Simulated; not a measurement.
```xyz
12
Lattice="2.851 -2.851 -5.701 2.851 5.701 2.851 2.851 -2.851 5.701" Properties=species:S:1:pos:R:3 pbc="T T T" subject="InGa5As6 (Ga on 83 % of the In sites, one arrangement): unfolded bands" method="DFT, PBE, plane-wave PAW, default files, scalar-relativistic" program="unnamed code" settings_of_one_run="cutoff 420 eV, 6×6×4 k-mesh, Fermi-Dirac occupations, smearing width 0.05 eV, photon energies (21.2, 100, 1486.7, 5414.7) eV, gaussian fwhm 0.3 eV, lorentzian fwhm at zero 0.05 eV, lorentzian slope 0.08 eV per eV, sample temperature 300 K, light unpolarised, analyser angle 54.7 deg from the beam (unpolarised) or the polarisation (linear), emission gaussian fwhm 0.5 eV, DOS method Gaussian, spectral half width 0.2 eV, supercell matrix ([-2, 0, 1], [1, 0, 1], [0, 2, -1]), paw" cost="4 runs, 3.5 min in all on 4 threads of Intel Xeon 6975P-C (Granite Rapids), shared host (the runs of this entry)" notes="The structure was built from a prototype and need not be the compound’s stable phase. The program’s warnings: gradients without spin orbit. At 1486.7 eV the valence spectrum has its highest listed peaks within 13 eV at 1.9 eV (As 4p), 2.5 eV (As 4p), 6.3 eV (mixed, As 4p leading) and 10.7 eV (As 4s), and the deeper Ga 3d line at 14.7 eV is higher still (without the spin–orbit splitting that a measurement shows). Spin–orbit coupling is left out, which matters for the heavy atoms here. Semilocal Kohn–Sham gaps are too small." least_gap_of_the_main_run_on_its_meshes_and_path="0.35 eV" valence_top_among_the_solved_points="0.00 eV, weight 0.95 at (0.00, 0.00, 0.00) of the small cell's zone" conduction_bottom_among_the_solved_points="0.35 eV, weight 0.89 at (0.00, 0.00, 0.00) of the small cell's zone" weight_of_the_stored_levels_near_the_edges_6_ev_each_way_at_most_held_by_levels_of_under_half_a_state="24 %, in 8.3 levels a point" strongest_listed_peak_within_13_ev_of_the_zero_at_1486p7_ev="10.7 eV binding, mostly As 4s" strongest_listed_peak_within_13_ev_of_the_zero_at_21p2_ev="1.8 eV binding, mostly As 4p"
Ga    2.859    0.003   -2.849
Ga    2.875   -2.824    0.000
Ga    5.699    0.003    0.000
Ga   -0.003   -0.008    0.001
In    2.851    2.851   -0.003
Ga    2.824   -0.025    2.851
As    4.281   -1.411   -1.436
As    4.361   -4.203    1.363
As    7.062   -1.360    1.491
As    1.411   -1.430    1.414
As    4.339    1.363    1.508
As    4.203   -1.510    4.213
```

[Logs are printed without paths, hosts, clocks, repeated set-up lines and the standing remarks that a program may print on its own settings, such as how far it seeks lower states.]

[Hosts, paths, dates, database ids (printed as entryN), source tags and the programs' standing remarks are cut or masked in the printed files.]

[Maps of the electrostatic potential energy from the program leave out the sawtooth potential of an applied field or a dipole correction, so their vacuum need not be flat; work functions include it.]
